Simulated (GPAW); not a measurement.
Records of electronic-structure calculations.

```json
{"subject": "1T-TiSe2 monolayer: work function by functional and basis", "lattice_ang": [[3.537, -0.0, 0.0], [-1.7685, 3.0631, 0.0], [0.0, 0.0, 19.1034]], "atoms": [["Se", 0.6667, 0.3333, 0.4188], ["Ti", 0.0, 1.0, 0.5], ["Se", 0.3333, 0.6667, 0.5812]], "method": "GPAW, PAW setups; slab in vacuum (and 2 further levels or steps)", "program": "GPAW 26.7.0", "settings_of_one_run": "mode pw, cutoff 400 eV, PBE, k mesh (9, 9), fermi-dirac smearing, smearing width 0.05 eV, nbands 160, dipole on, probe 5.8 Å, vac 8 Å", "cost": "10 runs, 6.1 min in all on 1 thread of Arm Neoverse V2, shared host (the runs of this entry)", "notes": "The runs had no spin polarisation, so a magnetic state, which thin layers of d-metal atoms can have, wasn’t tested. The layer’s cell and atoms come from the relaxation; spin-orbit coupling and temperature are left out.", "results": {"work_function_upper_and_lower_face": "5.383 and 5.376 eV", "dipole_along_the_normal": "-2.8e-4 e Å, near the numerical noise"}}
```

[Logs are printed without paths, hosts, clocks, repeated set-up lines and the standing remarks that a program may print on its own settings, such as how far it seeks lower states.]

[Hosts, paths, dates, database ids (printed as entryN), source tags and the programs' standing remarks are cut or masked in the printed files.]
